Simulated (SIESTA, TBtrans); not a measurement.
# 15 atomic layers of Si(001) between NiSi2(001) leads (relaxed at zero bias, lead layers held): electron transport, part 2 of 3

Which level of theory is enough for the transmission of 15 atomic layers of Si(001) between NiSi2(001) leads (relaxed at zero bias, lead layers held)? The current runs along the third cell vector; the first and last atoms are layers of the leads.

SIESTA 5.4.2 and TBtrans 5.4.2; PBE, numerical atomic orbitals (DZP), PseudoDojo norm-conserving files converted to PSML; other levels are named step by step (the session's first sound run).

So far. Step 2 (Relaxing the channel): The path lists 3 of the run's 4 geometries; the energy of the last one is missing from the table. From the first geometry to the last the energy changes by -0.181 eV. Step 3 (One principal layer of the lead): SIESTA lists orbital radii in bohr. The longest on the lead's atoms, 6.84 bohr, is 3.62 Å, so two such orbitals overlap up to 7.24 Å; the nearest atoms of layers two apart are 12.39 Å apart.

### Step 4. Self-consistent junction, 0 V, case PBE, DZP, periodic

This step: PBE, numerical atomic orbitals (DZP), PseudoDojo norm-conserving files converted to PSML; periodic run of the junction (SIESTA 5.4.2).

System of this step: 15 atomic layers of Si(001) between NiSi2(001) leads as built, then relaxed. The cell holds 53 atoms: 12 Ni and 41 Si. Cell: a = 3.847 Å, b = 3.847 Å, c = 54.799 Å, α = 90.0°, β = 90.0°, γ = 90.0°. Regions: left electrode layer, 12 atoms (4 Ni and 8 Si); scattering region, 29 atoms (4 Ni and 25 Si); right electrode layer, 12 atoms (4 Ni and 8 Si). The structure's axis is c.

The junction runs as a periodic cell, and its Hamiltonian is saved for the transmission.

DEV.fdf reads:

```
SystemLabel DEV
NumberOfAtoms 53
NumberOfSpecies 2
%block ChemicalSpeciesLabel
  1 28 Ni
  2 14 Si
%endblock ChemicalSpeciesLabel
LatticeConstant 1.0 Ang
%block LatticeVectors
  3.846661 0.000000 0.000000
  0.000000 3.846661 0.000000
  0.000000 0.000000 54.799500
%endblock LatticeVectors
AtomicCoordinatesFormat Ang
%block AtomicCoordinatesAndAtomicSpecies
  0.000000 0.000000 0.680000 1
  1.923330 0.000000 2.040000 2
  0.000000 1.923330 2.040000 2
  1.923330 1.923330 3.400000 1
  1.923330 0.000000 4.760000 2
  0.000000 1.923330 4.760000 2
  0.000000 0.000000 6.120000 1
  1.923330 0.000000 7.480000 2
  0.000000 1.923330 7.480000 2
  1.923330 1.923330 8.840000 1
  1.923330 0.000000 10.200000 2
  0.000000 1.923330 10.200000 2
  -0.000000 -0.000000 11.561962 1
  1.923330 -0.000000 12.916947 2
  -0.000000 1.923330 12.916112 2
  1.923330 1.923330 14.277104 1
  1.923330 -0.000000 15.537067 2
  -0.000000 1.923331 15.708906 2
  -0.000000 -0.000000 17.104063 2
  1.923330 -0.000000 18.502757 2
  1.923330 1.923330 19.860254 2
  -0.000000 1.923330 21.227111 2
  -0.000000 -0.000000 22.597347 2
  1.923330 -0.000000 23.970619 2
  1.923330 1.923330 25.343976 2
  -0.000000 1.923330 26.719772 2
  -0.000000 -0.000000 28.095543 2
  1.923330 -0.000000 29.468909 2
  1.923330 1.923330 30.842169 2
  -0.000000 1.923330 32.212407 2
  -0.000000 -0.000000 33.579302 2
  1.923330 -0.000000 34.936823 2
  1.923330 1.923330 36.335572 2
  1.923330 -0.000000 37.902499 2
  -0.000000 1.923330 37.730698 2
  0.000000 0.000000 39.162777 1
  1.923330 -0.000000 40.522008 2
  -0.000000 1.923330 40.523205 2
  1.923330 1.923330 41.877446 1
  1.923330 -0.000000 43.232367 2
  -0.000000 1.923330 43.238799 2
  0.000000 0.000000 44.599500 1
  1.923330 0.000000 45.959500 2
  0.000000 1.923330 45.959500 2
  1.923330 1.923330 47.319500 1
  1.923330 0.000000 48.679500 2
  0.000000 1.923330 48.679500 2
  0.000000 0.000000 50.039500 1
  1.923330 0.000000 51.399500 2
  0.000000 1.923330 51.399500 2
  1.923330 1.923330 52.759500 1
  1.923330 0.000000 54.119500 2
  0.000000 1.923330 54.119500 2
%endblock AtomicCoordinatesAndAtomicSpecies
XC.Functional GGA
XC.Authors PBE
PAO.BasisSize DZP
PAO.EnergyShift 0.01 Ry
PAO.SplitNorm 0.15
Mesh.Cutoff 300 Ry
ElectronicTemperature 300 K
Spin non-polarized
MaxSCFIterations 200
SCF.MustConverge true
SCF.DM.Tolerance 0.0001
SCF.H.Tolerance 0.001 eV
SCF.Mixer.Method Pulay
SCF.Mixer.Weight 0.05
SCF.Mixer.History 10
WriteMullikenPop 1
%block kgrid.MonkhorstPack
  6 0 0 0.0
  0 6 0 0.0
  0 0 2 0.0
%endblock kgrid.MonkhorstPack
%block TS.Elecs
  Left
  Right
%endblock TS.Elecs
%block TS.Elec.Left
  HS ELEC.TSHS
  DM-init bulk
  chemical-potential Left
  semi-inf-direction -A3
  electrode-position 1
  bulk true
  Eta 0.0001 eV
  Out-of-core false
  tbt.Out-of-core false
%endblock TS.Elec.Left
%block TS.Elec.Right
  HS ELEC.TSHS
  DM-init bulk
  chemical-potential Right
  semi-inf-direction +A3
  electrode-position end -1
  bulk true
  Eta 0.0001 eV
  Out-of-core false
  tbt.Out-of-core false
%endblock TS.Elec.Right
%block TS.ChemPots
  Left
  Right
%endblock TS.ChemPots
%block TS.ChemPot.Left
  mu V/2
  contour.eq
    begin
      C-Left
      T-Left
    end
%endblock TS.ChemPot.Left
%block TS.Contour.C-Left
  part circle
  from -130.0 eV + V/2 to -10 kT + V/2
  points 40
  method g-legendre
%endblock TS.Contour.C-Left
%block TS.Contour.T-Left
  part tail
  from prev to inf
  points 10
  method g-fermi
%endblock TS.Contour.T-Left
%block TS.ChemPot.Right
  mu -V/2
  contour.eq
    begin
      C-Right
      T-Right
    end
%endblock TS.ChemPot.Right
%block TS.Contour.C-Right
  part circle
  from -130.0 eV - V/2 to -10 kT - V/2
  points 40
  method g-legendre
%endblock TS.Contour.C-Right
%block TS.Contour.T-Right
  part tail
  from prev to inf
  points 10
  method g-fermi
%endblock TS.Contour.T-Right
TS.Elecs.Neglect.Principal true
TS.Contours.Eq.Pole 2.5 eV
%block TS.Contours.nEq
  neq
%endblock TS.Contours.nEq
%block TS.Contour.nEq.neq
  part line
  from -|V|/2 - 5 kT to |V|/2 + 5 kT
  delta 0.02 eV
  method mid-rule
%endblock TS.Contour.nEq.neq
SaveElectrostaticPotential true
DM.UseSaveDM true
SolutionMethod diagon
TS.HS.Save true
```

On the command line:

```sh
$ OMP_NUM_THREADS=1 mpirun -n 4 siesta DEV.fdf > periodic.scf0.out
```

The program printed:

```text
[set-up: chosen lines alone; mixer, timer, moment and ruler lines and repeats of a warning are left out throughout]
                           *  WELCOME TO SIESTA  *
reinit: Reading from file DEV.fdf
reinit: System Label: DEV
Semicore shell(s) with  8 electrons included in the valence for Ni
# WARNING: This information might be incomplete!
siesta: System type = bulk
initatomlists: Number of atoms, orbitals, and projectors:     53   761   954
redata: Spin configuration                          = none
redata: Mesh Cutoff                                 =   300.0000 Ry
redata: Max. number of SCF Iter                     =      200
Total number of electrons:   380.000000
siesta: k-grid: Number of k-points = 46
Attempting to read DM from file... Failed...
InitMesh: MESH = 48 x 48 x 576 = 1327104
InitMesh: Mesh cutoff (required, used) =   300.000   305.347 Ry
[...]
iscf     Eharris(eV)        E_KS(eV)     FreeEng(eV)     dDmax    Ef(eV) dHmax(eV)
   scf:    1   -55938.994482   -58365.354704   -58365.395868  1.712061 -2.894986226.905561
   scf:    2   435191.003289    99012.012413    99011.953080  2.124874 -5.349640**********
   scf:    3   -42979.758949   -58743.209365   -58743.251041  2.350445 -3.684533246.238290
   scf:    4   -59604.486462   -59381.360643   -59381.384458  0.326480 -3.331279 71.682504
   scf:    5   -59412.499660   -59455.732142   -59455.772025  0.163995 -3.575208 54.464310
   scf:    6   -59426.532911   -59473.149444   -59473.195144  0.054373 -3.615100 38.146359
   scf:    7   -59490.727865   -59488.769661   -59488.815768  0.056824 -3.705776 22.923635
   scf:    8   -59490.055559   -59497.169342   -59497.206577  0.046897 -3.806075 13.849929
   scf:    9   -59494.593474   -59496.871046   -59496.904522  0.022273 -3.852967 15.413111
   scf:   10   -59499.851018   -59499.641104   -59499.676366  0.015699 -3.844326  1.408151
   scf:   11   -59499.817741   -59499.759144   -59499.793942  0.014745 -3.846019  1.575769
   scf:   12   -59500.009599   -59499.899338   -59499.933771  0.014696 -3.843012  0.775488
   scf:   13   -59499.976362   -59499.981403   -59500.015557  0.021793 -3.836565  2.109310
   scf:   14   -59500.123457   -59500.066209   -59500.100029  0.009915 -3.838833  0.642029
   scf:   15   -59500.147887   -59500.110489   -59500.143933  0.015856 -3.838992  0.194318
   scf:   16   -59500.125482   -59500.118653   -59500.151969  0.007245 -3.838609  0.144522
   scf:   17   -59500.121807   -59500.120485   -59500.153762  0.002730 -3.837757  0.076774
   scf:   18   -59500.121079   -59500.120801   -59500.154057  0.000598 -3.837210  0.067434
   scf:   19   -59500.121365   -59500.121119   -59500.154353  0.000714 -3.836713  0.037029
   scf:   20   -59500.121448   -59500.121306   -59500.154516  0.000439 -3.836012  0.019854
   scf:   21   -59500.121415   -59500.121364   -59500.154560  0.000272 -3.835776  0.014927
   scf:   22   -59500.121451   -59500.121410   -59500.154599  0.000191 -3.835475  0.012655
   scf:   23   -59500.121466   -59500.121441   -59500.154625  0.000330 -3.835230  0.005807
   scf:   24   -59500.121474   -59500.121458   -59500.154645  0.000262 -3.835022  0.004666
   scf:   25   -59500.121477   -59500.121468   -59500.154655  0.000109 -3.834812  0.006444
   scf:   26   -59500.121470   -59500.121470   -59500.154661  0.000215 -3.834688  0.005887
   scf:   27   -59500.121481   -59500.121476   -59500.154668  0.000178 -3.834499  0.003217
   scf:   28   -59500.121475   -59500.121476   -59500.154669  0.000073 -3.834471  0.001413
   scf:   29   -59500.121477   -59500.121476   -59500.154670  0.000019 -3.834430  0.001447
   scf:   30   -59500.121475   -59500.121476   -59500.154672  0.000058 -3.834404  0.001392
   scf:   31   -59500.121476   -59500.121476   -59500.154672  0.000012 -3.834377  0.001118
   scf:   32   -59500.121476   -59500.121476   -59500.154672  0.000011 -3.834355  0.000884
SCF Convergence by DM+H criterion
max |DM_out - DM_in|         :     0.0000111410
max |H_out - H_in|      (eV) :     0.0008838476
SCF cycle converged after 32 iterations
[...]
siesta: E_KS(eV) =           -59500.1215
[...]
Max    0.677845    constrained
[...]
siesta: Final energy (eV):
siesta:  Band Struct. =  -10086.423955
siesta:       Kinetic =   27557.269950
siesta:       Hartree =  235903.970738
siesta:         Edftu =       0.000000
siesta:       Eso     =       0.000000
siesta:    Ext. field =       0.000000
siesta:         Exch. =   -8171.236975
siesta:         Corr. =    -585.177698
siesta:     Bulk bias =       0.000000
siesta:   Exch.-corr. =   -8756.414673
siesta:  Ion-electron = -500349.868971
siesta:       Ion-ion =  186144.921480
siesta:       Ekinion =       0.000000
siesta: D3 dispersion =       0.000000
siesta:         Total =  -59500.121476
siesta:         Fermi =      -3.834355
[...]
WARNING: BASIS_ENTHALPY and BASIS_HARRIS_ENTHALPY files are deprecated. They will be removed in future releases.
[...]
Job completed
Job completed
```

Wall time 14 min (4 MPI ranks of Arm Neoverse V2, shared host); peak memory 1.8 GiB.

This step gave:

- free energy: -59500.1547 eV
- Fermi energy: -3.834 eV
- orbitals: 761
- lead step: 0.002437 eV

This run is periodic; the leads' self-energies come in only at the next step. Counted from each run's Fermi level, the end layer's on-site energies lie 0.0024 eV from those of the bulk electrode, a small step on average. The largest force on an atom between the electrode layers is 0.68 eV/Å.

### Step 5. T(E) at 0 V, case PBE, DZP, periodic

This step: PBE, numerical atomic orbitals (DZP), PseudoDojo norm-conserving files converted to PSML; Hamiltonian of the periodic cell between leads' self-energies (TBtrans 5.4.2).

With the Hamiltonian fixed, the transmission follows on an energy grid along the real axis; no further self-consistency is needed.

TBT.fdf reads:

```
TS.Voltage 0 eV
TBT.HS DEV.TSHS
%block TBT.k
  8 0 0 0.0
  0 8 0 0.0
  0 0 1 0.0
%endblock TBT.k
%block TBT.Contour.line
  from -1.02 eV to 1.02 eV
  delta 0.04 eV
  method mid-rule
%endblock TBT.Contour.line
TBT.T.Bulk true
TBT.DOS.Gf true
TBT.T.Eig 3
TBT.Elecs.Eta 0.0001 eV
%include DEV.fdf
```

On the command line:

```sh
$ OMP_NUM_THREADS=1 mpirun -n 4 tbtrans TBT.fdf > periodic.tbt0.out
```

The program printed:

```text
[set-up: chosen lines alone; mixer, timer, moment and ruler lines and repeats of a warning are left out throughout]
                           *  WELCOME TO TBtrans  *
reinit: Reading from file TBT.fdf
reinit: System Label: DEV
tbt: Number of transport k-points = 34
tbt: Electronic temperature (reference)             =  300.0000 K
tbt: No applied bias
tbt:           >> Electrodes <<
tbt: >> Left
tbt:   Chemical shift                               =    0.000000 eV
tbt:   Electronic temperature                       =  300.000000 K
tbt:   Electrode self-energy imaginary Eta          =  0.1000E-03 eV
tbt: >> Right
tbt:   Chemical shift                               =    0.000000 eV
tbt:   Electronic temperature                       =  300.000000 K
tbt:   Electrode self-energy imaginary Eta          =  0.1000E-03 eV
ts:              >> TBtrans contour <<
 Left principal cell is perfect!
 Right principal cell is perfect!
Region (29): [A]-device
  [ 13 -- 41 ]
  [ 1 -- 12 ]
  [ 13 -- 19 ]
  [ 42 -- 53 ]
Region (5): [TRI] device region
tbt: [memory] sum of electrode and sparse: 28.268 MB
tbt: Estimated file size of DEV.TBT.nc: 5.083 MB
[...]
Currents (ensure entire Fermi function window):
Left -> Right, V [V] / I [A]:  0.00000     V /  0.00000     A
Left -> Right, V [V] / P [W]:  0.00000     V /  0.00000     W
```

The job ended after 3 min (4 MPI ranks; peak memory 0.3 GiB).

Numbers from this step:

| Quantity | Value |
| --- | --- |
| transmission at the Fermi level | 0.005854 |
| open channels of the lead | 0.8278 |
| conductance | 0.006112 G₀ |
| conductance per area | 3.20e12 S/m² |

One spin. Table of transmission by energy, zero at the Fermi level:

energy (eV), transmission and a bar:
```
   -1.000      0.193 ###########################
   -0.960      0.194 ###########################
   -0.920      0.208 #############################
   -0.880      0.145 ####################
   -0.840      0.138 ###################
   -0.800      0.159 ######################
   -0.720      0.118 #################
   -0.680      0.117 ################
   -0.640      0.102 ##############
   -0.560      0.050 #######
   -0.520      0.034 #####
   -0.440      0.018 ##
   -0.400      0.013 #
   -0.360      0.009 #
   -0.280      0.006 
   -0.240      0.005 
   -0.200      0.004 
   -0.120      0.003 
   -0.080      0.003 
   -0.040      0.003 
    0.000      0.006 
    0.040      0.013 #
    0.080      0.004 
    0.120      0.004 
    0.200      0.010 #
    0.240      0.016 ##
    0.280      0.034 #####
    0.360      0.061 ########
    0.400      0.053 #######
    0.440      0.070 ##########
    0.520      0.100 ##############
    0.560      0.107 ###############
    0.640      0.083 ############
    0.680      0.072 ##########
    0.720      0.087 ############
    0.800      0.199 ############################
    0.840      0.160 #######################
    0.880      0.180 #########################
    0.960      0.130 ##################
    1.000      0.212 ##############################
```

At the mean Fermi level; k in fractions of b1, b2. Transmission by k:

| k1 | k2 | weight | t |
| --- | --- | --- | --- |
| -0.375 | 0 | 0.03125 | 4.80e-13 |
| -0.25 | 0 | 0.03125 | 3.70e-5 |
| -0.125 | 0 | 0.03125 | 0.00632 |
| 0 | 0 | 0.01562 | 0.04025 |
| 0.5 | 0 | 0.01562 | 3.28e-13 |
| -0.375 | 0.125 | 0.03125 | 1.27e-12 |
| -0.25 | 0.125 | 0.03125 | 2.58e-4 |
| -0.125 | 0.125 | 0.03125 | 0.003797 |
| 0 | 0.125 | 0.03125 | 0.00639 |
| 0.125 | 0.125 | 0.03125 | 0.003797 |
| 0.25 | 0.125 | 0.03125 | 2.58e-4 |
| 0.375 | 0.125 | 0.03125 | 1.27e-12 |
| 0.5 | 0.125 | 0.03125 | 8.64e-12 |
| -0.375 | 0.25 | 0.03125 | 3.16e-5 |
| -0.25 | 0.25 | 0.03125 | 9.06e-4 |
| -0.125 | 0.25 | 0.03125 | 1.79e-4 |
| 0 | 0.25 | 0.03125 | 3.75e-5 |
| 0.125 | 0.25 | 0.03125 | 1.79e-4 |
| 0.25 | 0.25 | 0.03125 | 9.06e-4 |
| 0.375 | 0.25 | 0.03125 | 3.16e-5 |
| 0.5 | 0.25 | 0.03125 | 6.10e-11 |
| -0.375 | 0.375 | 0.03125 | 0.0494 |
| -0.25 | 0.375 | 0.03125 | 3.12e-5 |
| -0.125 | 0.375 | 0.03125 | 5.81e-13 |
| 0 | 0.375 | 0.03125 | 4.68e-13 |
| 0.125 | 0.375 | 0.03125 | 5.81e-13 |
| 0.25 | 0.375 | 0.03125 | 3.12e-5 |
| 0.375 | 0.375 | 0.03125 | 0.0494 |
| 0.5 | 0.375 | 0.03125 | 0.01268 |
| -0.375 | 0.5 | 0.03125 | 0.0127 |
| -0.25 | 0.5 | 0.03125 | 4.68e-11 |
| -0.125 | 0.5 | 0.03125 | 9.06e-12 |
| 0 | 0.5 | 0.01562 | 2.25e-13 |
| 0.5 | 0.5 | 0.01562 | 0.03968 |

Mulliken DOS an atom, one spin over height of the atomic layer and energy from the Fermi level.

Values in states/eV, 12 rows by 16 columns, each cell a mean:
```
0.23 0.19 0.18 0.16 0.13 0.14 0.14 0.13 0.14 0.14 0.13 0.15 0.18 0.18 0.21 0.26
0.18 0.16 0.19 0.16 0.11 0.10 0.10 0.10 0.10 0.10 0.10 0.13 0.19 0.17 0.16 0.19
0.18 0.16 0.14 0.13 0.10 0.07 0.06 0.04 0.05 0.07 0.09 0.12 0.14 0.15 0.15 0.18
0.20 0.20 0.12 0.12 0.07 0.05 0.04 0.04 0.04 0.04 0.06 0.10 0.13 0.18 0.18 0.16
0.20 0.18 0.17 0.17 0.11 0.09 0.06 0.06 0.07 0.08 0.12 0.17 0.20 0.21 0.16 0.19
0.18 0.18 0.21 0.17 0.05 0.03 0.01 0.01 0.01 0.03 0.05 0.15 0.25 0.23 0.17 0.18
0.21 0.16 0.16 0.15 0.05 0.03 0.01 0.01 0.01 0.02 0.05 0.14 0.20 0.19 0.18 0.19
0.15 0.11 0.08 0.07 0.03 0.02 0.01 0.01 0.01 0.01 0.02 0.05 0.08 0.11 0.12 0.13
0.10 0.09 0.07 0.06 0.03 0.02 0.02 0.01 0.02 0.02 0.03 0.05 0.07 0.08 0.09 0.10
0.07 0.07 0.07 0.06 0.04 0.04 0.04 0.04 0.04 0.04 0.04 0.04 0.08 0.08 0.06 0.06
0.06 0.07 0.07 0.06 0.05 0.06 0.07 0.08 0.08 0.06 0.05 0.05 0.07 0.08 0.06 0.05
0.08 0.08 0.08 0.07 0.06 0.08 0.09 0.10 0.09 0.08 0.07 0.06 0.08 0.09 0.07 0.07
```
Columns: height of the atomic layer (Å) from 11.6 to 43.2; rows upwards: energy from the Fermi level (eV) from -1 to 1.

One spin. The open channels of the lead by energy, zero at the Fermi level:

energy (eV), open channels of the lead and a bar from the least value:
```
   -1.000       1.30 ###########
   -0.960       1.05 ######
   -0.880       0.92 ####
   -0.840       0.80 #
   -0.800       0.80 #
   -0.720       0.80 #
   -0.680       0.80 #
   -0.640       0.80 #
   -0.560       0.80 #
   -0.520       0.73 
   -0.440       0.91 ####
   -0.400       0.84 ##
   -0.360       1.09 #######
   -0.280       1.20 ##########
   -0.240       1.20 ##########
   -0.200       1.33 ############
   -0.120       1.39 #############
   -0.080       1.26 ###########
   -0.040       1.08 #######
    0.000       0.83 ##
    0.040       0.83 ##
    0.080       0.83 ##
    0.120       0.95 ####
    0.200       1.14 ########
    0.240       1.39 #############
    0.280       1.45 ###############
    0.360       1.33 ############
    0.400       1.33 ############
    0.440       1.33 ############
    0.520       1.33 ############
    0.560       1.51 ################
    0.640       1.76 #####################
    0.680       1.76 #####################
    0.720       1.64 ###################
    0.800       1.89 ########################
    0.840       2.01 ##########################
    0.880       2.14 #############################
    0.960       2.08 ###########################
    1.000       2.20 ##############################
```

One spin; device region. Density of states, device against energy, zero at the Fermi level; read off at these points:

| energy (eV) | density of states, device (states/eV) |
| --- | --- |
| -1.000 | 2.01 |
| -0.920 | 3.21 |
| -0.880 | 1.89 |
| -0.800 | 2.03 |
| -0.720 | 1.66 |
| -0.640 | 1.67 |
| -0.600 | 1.57 |
| -0.520 | 1.40 |
| -0.440 | 1.77 |
| -0.360 | 1.72 |
| -0.320 | 1.53 |
| -0.240 | 1.89 |
| -0.160 | 2.37 |
| -0.120 | 2.22 |
| -0.040 | 2.02 |
| 0.000 | 12.7 |
| 0.040 | 2.24 |
| 0.120 | 3.65 |
| 0.160 | 2.09 |
| 0.200 | 3.71 |
| 0.240 | 2.73 |
| 0.320 | 7.65 |
| 0.360 | 2.92 |
| 0.440 | 3.69 |
| 0.520 | 3.32 |
| 0.600 | 3.51 |
| 0.640 | 3.94 |
| 0.720 | 4.04 |
| 0.800 | 5.32 |
| 0.880 | 3.99 |
| 0.920 | 4.95 |
| 1.000 | 7.01 |

Table of eigenchannel transmission by energy, zero at the Fermi level:

| energy (eV) | channel 1 | channel 2 | channel 3 |
| --- | --- | --- | --- |
| -1.000 | 0.128 | 0.0362 | 0.0289 |
| -0.920 | 0.145 | 0.0408 | 0.0214 |
| -0.880 | 0.0905 | 0.0365 | 0.0181 |
| -0.800 | 0.117 | 0.0272 | 0.0148 |
| -0.720 | 0.0812 | 0.0217 | 0.0151 |
| -0.640 | 0.0671 | 0.0223 | 0.0121 |
| -0.600 | 0.0482 | 0.0177 | 0.00865 |
| -0.520 | 0.0205 | 0.0102 | 0.00375 |
| -0.440 | 0.00897 | 0.00793 | 0.00146 |
| -0.360 | 0.00525 | 0.00311 | 6.7e-4 |
| -0.320 | 0.00375 | 0.00219 | 4.5e-4 |
| -0.240 | 0.00319 | 0.00124 | 1.9e-4 |
| -0.160 | 0.00256 | 6.6e-4 | 6.1e-5 |
| -0.120 | 0.00211 | 6.4e-4 | 3.1e-5 |
| -0.040 | 0.00284 | 5.0e-4 | 1.1e-4 |
| 0.000 | 0.00527 | 4.4e-4 | 1.4e-4 |
| 0.040 | 0.0120 | 4.3e-4 | 1.3e-4 |
| 0.120 | 0.00330 | 4.7e-4 | 8.5e-5 |
| 0.160 | 0.00518 | 7.0e-4 | 7.6e-5 |
| 0.240 | 0.0154 | 1.0e-3 | 5.9e-5 |
| 0.320 | 0.103 | 0.00208 | 6.7e-5 |
| 0.360 | 0.0590 | 0.00215 | 5.8e-5 |
| 0.440 | 0.0653 | 0.00441 | 5.3e-5 |
| 0.520 | 0.0922 | 0.00746 | 6.5e-5 |
| 0.600 | 0.0810 | 0.0134 | 3.4e-5 |
| 0.640 | 0.0651 | 0.0183 | 1.2e-5 |
| 0.720 | 0.0679 | 0.0191 | 5.3e-5 |
| 0.800 | 0.166 | 0.0329 | 6.7e-5 |
| 0.880 | 0.141 | 0.0387 | 1.1e-4 |
| 0.920 | 0.114 | 0.0415 | 1.1e-4 |
| 1.000 | 0.169 | 0.0427 | 1.1e-4 |

The conductance is 0.00611 G0. The largest eigenchannels at the Fermi level pass 0.0053, 4.4e-4 and 1.4e-4 (means over the transverse mesh). By hand: With G0 = 2e²/h = 77.48 µS, G = 0.00611 × 77.48 µS = 0.474 µS, a resistance of 2.11 MΩ a cell. Per area that is a resistance of 0.312 Ω µm². The largest transmission lies at k = (-0.38, 0.38), 0.049.

(Part 2 of 3 ends here.)

[Logs are printed without paths, hosts, clocks, repeated set-up lines and the standing remarks that a program may print on its own settings, such as how far it seeks lower states.]

[Hosts, paths, dates, database ids (printed as entryN), source tags and the programs' standing remarks are cut or masked in the printed files.]

[The hand estimate by Mott's formula is printed only where it lies within 25 % of the full integral.]
